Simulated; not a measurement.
# ZrSe2 monolayer (2H): modes against uniaxial strain along a, the zigzag direction, with the width clamped

Aim: how do the optical modes of ZrSe2 monolayer (2H) shift and split under this strain?

Program: an electronic-structure code. Level of theory: DFT LDA, scalar-relativistic, plane waves, PAW; PAW set soft_1. Results are calculated unless marked as measured.

Most raw output is cut from this account.

## Step 1: The structure

The cell holds 3 atoms: 1 Zr and 2 Se. Cell: a = 3.750 Å, b = 3.750 Å, c = 30.460 Å, α = 90.0°, β = 90.0°, γ = 120.0°. Vacuum lies along c. The height across the vacuum is the one that the program set for its solve, not the one typed.

## Step 2: Bringing the structure to rest

The cell and atoms are relaxed, since residual forces and stress would shift the frequencies. The program lengthens the typed cell of 20.0 Å along the normal to 30.5 Å, as its cut-off of the electrostatics needs, and moves no atom.

input.yaml

```yaml
crystal:
  lattice:
    - [3.75, 0.0, 0.0]
    - [-1.875, 3.2476, 0.0]
    - [0.0, 0.0, 20.0]
  atoms:
    - { symbol: Zr, position: [0.333333, 0.666667, 0.5] }
    - { symbol: Se, position: [0.666667, 0.333333, 0.58325] }
    - { symbol: Se, position: [0.666667, 0.333333, 0.41675] }
  periodic: [true, true, false]
kpoints:
  mp_grid: { grid: [9, 9, 1] }
hamiltonian:
  xc: lda
  pseudopotentials: { kind: paw, paw: { folder: soft_1 }, xc_functional: pbe }
scf:
  occupations: { method: gaussian, width: 0.02 }
output:
  forces: true
  stress: true
  eigenvalues: true
  write_density: true
  write_potential: true
  elf: true
  volumetric_format: npy
relax:
  adjacent_minimum: "off"
  f_tol: 0.005
  max_steps: 80
  cell: { stress_2d_tol: 0.02 }
```

Started as:

```bash
dft run input.yaml --threads 4 --pin off --max-ram 16384MiB --backend cpu --events-out ev --progress --plain --runs-dir out
```

It took 24 s on 4 threads of Arm Neoverse V1, shared host; peak memory 0.7 GiB.

Relaxation path:

```tsv
step	energy less that of the first step (eV)	largest force component (eV/Å)	volume (Å³)
1	0.0000	0.3721	370.96
2	-0.0879	0.6069	343.05
3	-0.0732	0.5764	334.82
4	-0.1132	0.0363	345.34
5	-0.1135	0.0029	344.30
6*	-0.1129	0.0028	344.30
```

Relaxation steps marked * repeat the geometry before them on a plane-wave basis chosen anew for their cell, so energy and pressure can jump there. Relaxation step 3 was tried and not accepted.

The run keeps the 12 symmetry operations that it works with, so distortions that break them were not tested.

```tsv
cell as run	before	after	change
a (Å)	3.750	3.613	-3.7 %
b (Å)	3.750	3.613	-3.7 %
```

The relaxed structure:

```cif
data_structure
_symmetry_space_group_name_H-M 'P 1'
_symmetry_Int_Tables_number 1
_cell_length_a 3.6128
_cell_length_b 3.6128
_cell_length_c 30.4600
_cell_angle_alpha 90.000
_cell_angle_beta 90.000
_cell_angle_gamma 120.000
_cell_volume 344.30
loop_
_atom_site_label
_atom_site_type_symbol
_atom_site_fract_x
_atom_site_fract_y
_atom_site_fract_z
_atom_site_occupancy
Zr1 Zr 0.33333 0.66667 0.32830 1
Se2 Se 0.66667 0.33333 0.38322 1
Se3 Se 0.66667 0.33333 0.27338 1
```

This step gave:

| Property | Result |
| --- | --- |
| gap on the k-mesh | 0.6967 eV |
| area per atom | 3.768 Å² |

ELF in the ac plane at fractional y = 0.333, with atoms of Se within 0.2 Å of it. It is the smooth field of the valence electrons, not physical close to the nuclei.

Values, 24 rows by 14 columns, each cell a mean:
```
0.00 0.00 0.00 0.00 0.00 0.00 0.00 0.00 0.00 0.00 0.00 0.00 0.00 0.00
0.00 0.00 0.00 0.00 0.00 0.00 0.00 0.00 0.00 0.00 0.00 0.00 0.00 0.00
0.00 0.00 0.00 0.00 0.00 0.00 0.00 0.00 0.00 0.00 0.00 0.00 0.00 0.00
0.00 0.00 0.00 0.00 0.00 0.00 0.00 0.00 0.00 0.00 0.00 0.00 0.00 0.00
0.00 0.00 0.00 0.00 0.00 0.00 0.00 0.00 0.00 0.00 0.00 0.00 0.00 0.00
0.00 0.00 0.00 0.00 0.00 0.00 0.00 0.00 0.00 0.00 0.00 0.00 0.00 0.00
0.00 0.00 0.00 0.00 0.00 0.00 0.00 0.00 0.00 0.00 0.00 0.00 0.00 0.00
0.00 0.00 0.00 0.00 0.00 0.00 0.00 0.00 0.00 0.00 0.00 0.00 0.00 0.00
0.00 0.00 0.00 0.00 0.00 0.00 0.00 0.00 0.00 0.00 0.00 0.00 0.00 0.00
0.00 0.00 0.00 0.00 0.00 0.00 0.00 0.00 0.00 0.00 0.00 0.00 0.00 0.00
0.00 0.00 0.00 0.00 0.00 0.00 0.00 0.00 0.00 0.00 0.00 0.00 0.00 0.00
0.00 0.00 0.00 0.00 0.00 0.00 0.00 0.00 0.00 0.00 0.00 0.00 0.00 0.00
0.01 0.00 0.00 0.00 0.00 0.02 0.04 0.08 0.11 0.12 0.11 0.09 0.06 0.03
0.20 0.06 0.02 0.03 0.13 0.34 0.54 0.65 0.71 0.73 0.72 0.68 0.59 0.44
0.59 0.30 0.12 0.20 0.48 0.72 0.78 0.73 0.54 0.42 0.47 0.67 0.78 0.76
0.31 0.20 0.17 0.19 0.27 0.42 0.54 0.57 0.54 0.51 0.52 0.57 0.56 0.48
0.27 0.19 0.18 0.19 0.24 0.36 0.48 0.53 0.52 0.49 0.50 0.53 0.51 0.42
0.60 0.31 0.13 0.21 0.49 0.72 0.78 0.72 0.51 0.38 0.43 0.65 0.77 0.77
0.24 0.07 0.02 0.04 0.16 0.39 0.59 0.69 0.75 0.77 0.76 0.72 0.64 0.49
0.01 0.00 0.00 0.00 0.01 0.02 0.06 0.10 0.14 0.15 0.15 0.12 0.08 0.04
0.00 0.00 0.00 0.00 0.00 0.00 0.00 0.00 0.00 0.00 0.00 0.00 0.00 0.00
0.00 0.00 0.00 0.00 0.00 0.00 0.00 0.00 0.00 0.00 0.00 0.00 0.00 0.00
0.00 0.00 0.00 0.00 0.00 0.00 0.00 0.00 0.00 0.00 0.00 0.00 0.00 0.00
0.00 0.00 0.00 0.00 0.00 0.00 0.00 0.00 0.00 0.00 0.00 0.00 0.00 0.00
```
Columns run along a (3.6 Å), rows up along c (30.5 Å). Atoms in or near the plane, at fractional coordinates: Se at (0.67, 0.38), Se at (0.67, 0.27).

Valence density in the ac plane at fractional y = 0.333, with atoms of Se within 0.2 Å of it. It is the smooth field of the valence electrons, not physical close to the nuclei.

Ten steps, logarithmic in the rise over the least value, from '0' (0 e/Å³) to '9' (22 e/Å³), each cell a mean:
```
00000000000000
00000000000000
00000000000000
00000000000000
00000000000000
00000000000000
00000000000000
00000000000000
00000000000000
00000000000000
00000000000000
00000000000000
00000000000000
00000000111000
10001134899632
11111122444321
11111122333221
10001234899632
00000001111100
00000000000000
00000000000000
00000000000000
00000000000000
00000000000000
```
Columns run along a (3.6 Å), rows up along c (30.5 Å). Atoms in or near the plane, at fractional coordinates: Se at (0.67, 0.38), Se at (0.67, 0.27).

Electrostatic potential energy in the ac plane at fractional y = 0.333, with atoms of Se within 0.2 Å of it. With pseudopotentials it is smooth inside the atoms' cores, unlike the true potential.

Ten even steps from '_' (-18 eV) to '@' (0 eV), each cell a mean:
```
@@@@@@@@@@@@@@@@@@@@@@@@@@@@
@@@@@@@@@@@@@@@@@@@@@@@@@@@@
@@@@@@@@@@@@@@@@@@@@@@@@@@@@
@@@@@@@@@@@@@@@@@@@@@@@@@@@@
@@@@@@@@@@@@@@@@@@@@@@@@@@@@
@@@@@@@@@@@@@@@@@@@@@@@@@@@@
@@@@@@@@@@@@@@@@@@@@@@@@@@@@
@@@@@@@@@@@@@@@@@@@@@@@@@@@@
@@@@@@@@@@@@@@@@@@@@@@@@@@@@
@@@@@@@@@@@@@@@@@@@@@@@@@@@@
@@@@@@@@@@@@@@@@@@@@@@@@@@@@
@@@@@@@@@@@@@@@@@@@@@@@@@@@@
@@@@@@@@@@@@@@@@@@@@@@@@@@@@
@@@@@@@@@@@@@@%%%%%%%%%%@@@@
##%%%%%%%%++..__==++++..__--
++==--====++==----------==++
==------==++++==--========++
##%%%%%%##++____==**++..__--
@@@@@@@@@@@@@@%%######%%%%@@
@@@@@@@@@@@@@@@@@@@@@@@@@@@@
@@@@@@@@@@@@@@@@@@@@@@@@@@@@
@@@@@@@@@@@@@@@@@@@@@@@@@@@@
@@@@@@@@@@@@@@@@@@@@@@@@@@@@
@@@@@@@@@@@@@@@@@@@@@@@@@@@@
```
Columns run along a (3.6 Å; values clipped at the 3rd and 97th percentile), rows up along c (30.5 Å). Atoms in or near the plane, at fractional coordinates: Se at (0.67, 0.38), Se at (0.67, 0.27).

## Step 3: Tight relaxation

Phonons need small forces and stress, so the relaxation is finished with tight tolerances on 9×9×1 k points.

input.yaml

```yaml
crystal:
  lattice:
    - [3.6127536101, 0.0, 0.0]
    - [-1.8063768051, 3.128736404, 0.0]
    - [0.0, 0.0, 30.46]
  atoms:
    - { symbol: Zr, position: [0.3333333333, 0.6666666667, 0.3282994091] }
    - { symbol: Se, position: [0.6666666667, 0.3333333333, 0.3832209856] }
    - { symbol: Se, position: [0.6666666667, 0.3333333333, 0.2733778326] }
  periodic: [true, true, false]
kpoints:
  mp_grid: { grid: [9, 9, 1] }
hamiltonian:
  xc: lda
  pseudopotentials: { kind: paw, paw: { folder: soft_1 }, xc_functional: pbe }
scf:
  occupations: { method: fixed }
output:
  forces: true
  stress: true
  eigenvalues: true
relax:
  adjacent_minimum: "off"
  f_tol: 0.001
  max_steps: 60
  cell: { stress_2d_tol: 0.002 }
```

Wall time 18 s (4 threads); peak memory 0.67 GiB.

Little changed from the start: no atom moved by 0.005 Å and no cell edge by 0.1 %.

Numbers from this step:

| Quantity | Value |
| --- | --- |
| gap on the k-mesh | 0.6966 eV |

The largest force component left is 0.0068 meV/Å, within the tolerances set.

## Step 4: Zone-centre response at rest

Phonons follow from the second derivative of the energy, found here by linear response.

The modes at rest are the reference of the series.

input.yaml, the sections that differ from step 3:

```yaml
crystal:
  lattice:
    - [3.6130792839, 0.0, 0.0]
    - [-1.806539642, 3.1290184457, 0.0]
    - [0.0, 0.0, 30.46]
  atoms:
    - { symbol: Zr, position: [0.3333333333, 0.6666666667, 0.3282994091] }
    - { symbol: Se, position: [0.6666666667, 0.3333333333, 0.3832112574] }
    - { symbol: Se, position: [0.6666666667, 0.3333333333, 0.2733875608] }
  periodic: [true, true, false]
output:
  eigenvalues: true
phonons:
  method: dfpt
# kpoints, hamiltonian, scf: as in step 3
# relax: removed
```

Run time: 65 s. Hardware: 4 threads; peak memory 1.2 GiB.

This step gave:

```yaml
sum_rule_residual_before_enforcement: 1.20e-4 eV/Å²
point_group: -6m2
highest_optical_mode_at_the_zone_centre_no_lo_to_term: 259.5 cm⁻¹
lowest_optical_zone_centre_mode: 64.17 cm⁻¹
```

Without the LO-TO term. Patterns of degenerate modes are one choice out of their space. Modes at Γ, with each element's share of the kinetic energy:

```tsv
mode	frequency (cm⁻¹)	symmetry	Zr %	Se %
1	0.0	acoustic	37	63
2	0.0	acoustic	37	63
3	0.0	acoustic	37	63
4	64.2	E''	0	100
5	64.2	E''	0	100
6	192.0	E'	63	37
7	192.0	E'	63	37
8	217.3	A1'	0	100
9	259.5	A2''	63	37
```

Displacements in mode 4 (64.2 cm⁻¹), the largest set to 1:
```
Zr1  0.00  0.00  0.00
Se2  0.04  1.00  0.00
Se3 -0.04 -1.00  0.00
```

Displacements in mode 9 (259.5 cm⁻¹), the largest set to 1:
```
Zr1  0.00  0.00  1.00
Se2  0.00  0.00 -0.58
Se3  0.00  0.00 -0.58
```

Before it was imposed, the acoustic sum rule was missed by 1.2e-4 eV/Å². Small misses are needed for a sound result but don't prove that mesh and cutoff are converged. The lowest optical mode is real, 64.2 cm⁻¹.

## Step 5: Relaxation of a member: uniaxial strain of +5 % along a, the zigzag direction, with the width clamped

The cell takes a uniaxial strain of +5 % along a, the zigzag direction, with the width clamped. The cell is held, and the atoms relax in it.

input.yaml, the sections that differ from step 4:

```yaml
crystal:
  lattice:
    - [3.7937332479, 0.0, 0.0]
    - [-1.896866624, 3.1290184457, 0.0]
    - [0.0, 0.0, 30.46]
  atoms:
    - { symbol: Zr, position: [0.33048153, 0.6609630601, 0.3282994091] }
    - { symbol: Se, position: [0.6680925683, 0.3361851366, 0.3825468451] }
    - { symbol: Se, position: [0.6680925683, 0.3361851366, 0.2740519731] }
  periodic: [true, true, false]
scf:
  occupations: { method: gaussian, width: 0.02 }
output:
  forces: true
  stress: true
  eigenvalues: true
relax:
  adjacent_minimum: "off"
  f_tol: 0.001
  max_steps: 60
# kpoints, hamiltonian: as in step 4
# phonons: removed
```

It took 29 s on 4 threads; peak memory 0.74 GiB; 1.9 min of CPU time.

The steps of the relaxation:

```tsv
step	energy less that of the first step (eV)	largest force component (eV/Å)
1	0.0000	0.0635
2	0.0023	0.1912
3	-0.0004	0.0165
4	-0.0004	0.0001
5	-0.0004	0.0001
```

Relaxation step 2 was tried and not accepted.

Forces are held to the 4 operations that the run works with; a distortion that breaks them can't arise in this run.

Final coordinates:

```xyz
3
Lattice="3.7937 0.0000 0.0000 -1.8969 3.1290 0.0000 0.0000 0.0000 30.4600" Properties=species:S:1:pos:R:3
Zr    0.0000    2.0643   10.0000
Se    1.8969    1.0538   11.6474
Se    1.8969    1.0538    8.3526
```

This step gave:

```
gap on the k-mesh : 0.6263 eV
area per atom     : 3.957 Å²
```

The largest force component left is 0.055 meV/Å.

## Step 6: Modes of this member: uniaxial strain of +5 % along a, the zigzag direction, with the width clamped

The zone-centre modes follow for uniaxial strain of +5 % along a, the zigzag direction, with the width clamped.

input.yaml, the sections that differ from step 5:

```yaml
crystal:
  lattice:
    - [3.7937332479, 0.0, 0.0]
    - [-1.896866624, 3.1290184457, 0.0]
    - [0.0, 0.0, 30.46]
  atoms:
    - { symbol: Zr, position: [0.3298697541, 0.6597395082, 0.3282994091] }
    - { symbol: Se, position: [0.6683984563, 0.3367969125, 0.3823845992] }
    - { symbol: Se, position: [0.6683984563, 0.3367969125, 0.274214219] }
  periodic: [true, true, false]
scf:
  occupations: { method: fixed }
output:
  eigenvalues: true
phonons:
  method: dfpt
# kpoints, hamiltonian: as in step 5
# relax: removed
```

Run time: 76 s. Hardware: 4 threads; peak memory 1.3 GiB.

Numbers from this step:

- sum-rule residual before enforcement: 1.21e-4 eV/Å²
- point group: mm2
- highest optical mode at the zone centre (no LO-TO term): 242.7 cm⁻¹
- lowest optical zone-centre mode: 25.44 cm⁻¹

Without the LO-TO term. Patterns of degenerate modes are one choice out of their space. The modes at Γ (shares of kinetic energy by element, %):

```tsv
mode	frequency (cm⁻¹)	symmetry	Zr %	Se %
1	0.0	acoustic	37	63
2	0.0	acoustic	37	63
3	0.0	acoustic	37	63
4	25.4	B1	0	100
5	53.0	A2	0	100
6	184.2	A1	62	38
7	194.7	B2	63	37
8	214.5	A1	1	99
9	242.7	B1	63	37
```

Displacements in mode 4 (25.4 cm⁻¹), the largest set to 1:
```
Zr1  0.00  0.00  0.03
Se2  0.00  1.00 -0.02
Se3  0.00 -1.00 -0.02
```

Displacements in mode 7 (194.7 cm⁻¹), the largest set to 1:
```
Zr1  1.00  0.00  0.00
Se2 -0.58  0.00  0.00
Se3 -0.58  0.00  0.00
```

The lowest optical mode is real, 25.4 cm⁻¹, and the highest lies at 242.7 cm⁻¹.

Between step 4 and this run (strain 5 %) the value for the highest optical mode at the zone centre (no LO-TO term) moves from 260 cm⁻¹ to 243 cm⁻¹ (-6 %).

## Step 7: Relaxation of a member: uniaxial strain of -3 % along a, the zigzag direction, with the width clamped

The cell takes a uniaxial strain of -3 % along a, the zigzag direction, with the width clamped. The cell is held, and the atoms relax in it.

input.yaml, the sections that differ from step 6:

```yaml
crystal:
  lattice:
    - [3.5046869055, 0.0, 0.0]
    - [-1.7523434528, 3.1290184457, 0.0]
    - [0.0, 0.0, 30.46]
  atoms:
    - { symbol: Zr, position: [0.3349755984, 0.6699511968, 0.3282994091] }
    - { symbol: Se, position: [0.6658455341, 0.3316910683, 0.38355065] }
    - { symbol: Se, position: [0.6658455341, 0.3316910683, 0.2730481682] }
  periodic: [true, true, false]
scf:
  occupations: { method: gaussian, width: 0.02 }
output:
  forces: true
  stress: true
  eigenvalues: true
relax:
  adjacent_minimum: "off"
  f_tol: 0.001
  max_steps: 60
# kpoints, hamiltonian: as in step 6
# phonons: removed
```

Run time: 27 s. Hardware: 4 threads; peak memory 0.69 GiB.

The steps of the relaxation:

```tsv
step	energy less that of the first step (eV)	largest force component (eV/Å)
1	0.0000	0.0759
2	0.0019	0.1869
3	-0.0006	0.0213
4	-0.0007	0.0005
5	-0.0007	0.0005
```

Relaxation step 2 was tried and not accepted.

Forces are held to the 4 operations that the run works with; a distortion that breaks them can't arise in this run.

The relaxed structure:

```cif
data_structure
_symmetry_space_group_name_H-M 'P 1'
_symmetry_Int_Tables_number 1
_cell_length_a 3.5047
_cell_length_b 3.5863
_cell_length_c 30.4600
_cell_angle_alpha 90.000
_cell_angle_beta 90.000
_cell_angle_gamma 119.250
_cell_volume 334.03
loop_
_atom_site_label
_atom_site_type_symbol
_atom_site_fract_x
_atom_site_fract_y
_atom_site_fract_z
_atom_site_occupancy
Zr1 Zr 0.33583 0.67167 0.32830 1
Se2 Se 0.66542 0.33083 0.38372 1
Se3 Se 0.66542 0.33083 0.27288 1
```

This step gave:

```
gap on the k-mesh : 0.5429 eV
area per atom     : 3.655 Å²
```

The largest force component left is 0.50 meV/Å.

## Step 8: Zone-centre modes of the member: uniaxial strain of -3 % along a, the zigzag direction, with the width clamped

The zone-centre modes follow for uniaxial strain of -3 % along a, the zigzag direction, with the width clamped.

input.yaml, the sections that differ from step 7:

```yaml
crystal:
  lattice:
    - [3.5046869055, 0.0, 0.0]
    - [-1.7523434528, 3.1290184457, 0.0]
    - [0.0, 0.0, 30.46]
  atoms:
    - { symbol: Zr, position: [0.3358332886, 0.6716665772, 0.3282994091] }
    - { symbol: Se, position: [0.665416689, 0.3308333781, 0.383723418] }
    - { symbol: Se, position: [0.665416689, 0.3308333781, 0.2728754002] }
  periodic: [true, true, false]
scf:
  occupations: { method: fixed }
output:
  eigenvalues: true
phonons:
  method: dfpt
# kpoints, hamiltonian: as in step 7
# relax: removed
```

Wall time 77 s (4 threads); peak memory 1.2 GiB; 4.8 min of CPU time.

This step gave:

```
sum-rule residual before enforcement                    : 1.90e-4 eV/Å²
highest optical mode at the zone centre (no LO-TO term) : 267.9 cm⁻¹
lowest optical zone-centre mode                         : 64.49 cm⁻¹
```

Without the LO-TO term. Patterns of degenerate modes are one choice out of their space. The modes at Γ (shares of kinetic energy by element, %):

```tsv
mode	frequency (cm⁻¹)	symmetry	Zr %	Se %
1	0.0	acoustic	37	63
2	0.0	acoustic	37	63
3	0.0	acoustic	37	63
4	64.5	A2	0	100
5	78.4	B1	0	100
6	176.6	B2	63	37
7	197.9	A1	63	37
8	219.2	A1	0	100
9	267.9	B1	63	37
```

The lowest optical mode is real, 64.5 cm⁻¹, and the highest lies at 267.9 cm⁻¹.

Between step 4 and this run (strain -3 %) the value for the highest optical mode at the zone centre (no LO-TO term) moves from 260 cm⁻¹ to 268 cm⁻¹ (+3 %).

## Step 9: The series together

The members are set side by side, also those not shown above.

Energies are extrapolated to zero smearing, and E0 is that at rest; the cell is clamped and the atoms are relaxed. State of the crystal along the series:

```tsv
strain (%)	E - E0 (meV/atom)	gap on mesh (eV)
-3	8.677	0.5429
-2	3.787	0.6241
-1	0.9299	0.6622
0	0	0.6966
1	0.8955	0.6886
2	3.516	0.6751
3	7.77	0.6592
4	13.57	0.6429
5	20.83	0.6263
```

Optical modes are counted from below at rest and tracked from member to member by their patterns, and modes that stay within 0.3 cm⁻¹ of each other stand once; labels, where given, are those at rest, then, where named, those of the strained cell; the cell is clamped and the atoms are relaxed. Optical modes along the series:

```tsv
strain (%)	optical mode 1 E'' single part (cm⁻¹)	optical mode 2 E'' to A2 single part (cm⁻¹)	optical mode 3 E' to A1 single part (cm⁻¹)	optical mode 4 E' single part (cm⁻¹)	optical mode 5 A1' to A1 (cm⁻¹)	optical mode 6 A2'' (cm⁻¹)
-3	78.37	64.49	197.9	176.6	219.2	267.9
-2	73.97	64.97	195.8	184	218.6	265.3
-1	69.26	64.85	193.8	188.8	217.9	262.5
0	64.17	64.17	192	192	217.3	259.5
1	58.62	62.97	190.2	194	216.6	256.4
2	52.43	61.27	188.6	195.1	216	253.1
3	45.33	59.07	187	195.6	215.4	249.7
4	36.81	56.33	185.6	195.4	214.9	246.2
5	25.44	53.03	184.2	194.7	214.5	242.7
```

Value and slope at zero strain of a cubic (a lower polynomial where under five rows exist) through the rows within 2 % of rest. Slopes at rest:

```tsv
mode	frequency (cm⁻¹)	shift per percent of strain (cm⁻¹)
optical mode 1 E'' single part	64.2	-5.3
optical mode 2 E'' to A2 single part	64.2	-0.94
optical mode 3 E' to A1 single part	192	-1.8
optical mode 4 E' single part	192	2.52
optical mode 5 A1' to A1	217.3	-0.65
optical mode 6 A2''	259.5	-3.09
```

## Step 10: Summary of results

```yaml
members: 9
highest_optical_mode_at_the_zone_centre_no_lo_to_term_at_rest: 259.5 cm⁻¹
optical_mode_3_e_to_a1_single_part_shift_per_percent: -1.80 cm⁻¹
optical_mode_4_e_single_part_shift_per_percent: 2.52 cm⁻¹
optical_mode_5_a1_to_a1_shift_per_percent: -0.65 cm⁻¹
optical_mode_6_a2_shift_per_percent: -3.09 cm⁻¹
```

The strain lowers the symmetry: the level at 192.0 cm⁻¹ splits, into 184.2 and 194.7 cm⁻¹ at +5 %. Within 2 % of rest optical mode 2 E'' to A2 single part and optical mode 4 E' single part bend away from a straight line, so a single slope holds only near rest. The fastest shift in the table of slopes is -5.3 cm⁻¹ for each percent (optical mode 1 E'' single part). The width is clamped, so the contraction across the strain that a free sheet shows is left out. These are harmonic frequencies at zero temperature: anharmonic shifts, linewidths and thermal expansion are left out. The starting cell was built on a prototype and not taken from a measurement. The PAW files were made for PBE; the program adapts parts of them to the functional of the run, but their partial waves stay those of PBE, an approximation that was not tested in this session. Only the zone centre was solved, so an instability at another wavevector cannot show here. In a sheet the LO-TO splitting vanishes at the zone centre, so no such term is missing here.

[Logs are printed without paths, hosts, clocks, repeated set-up lines and the standing remarks that a program may print on its own settings, such as how far it seeks lower states.]

[Hosts, paths, dates, database ids (printed as entryN), source tags and the programs' standing remarks are cut or masked in the printed files.]
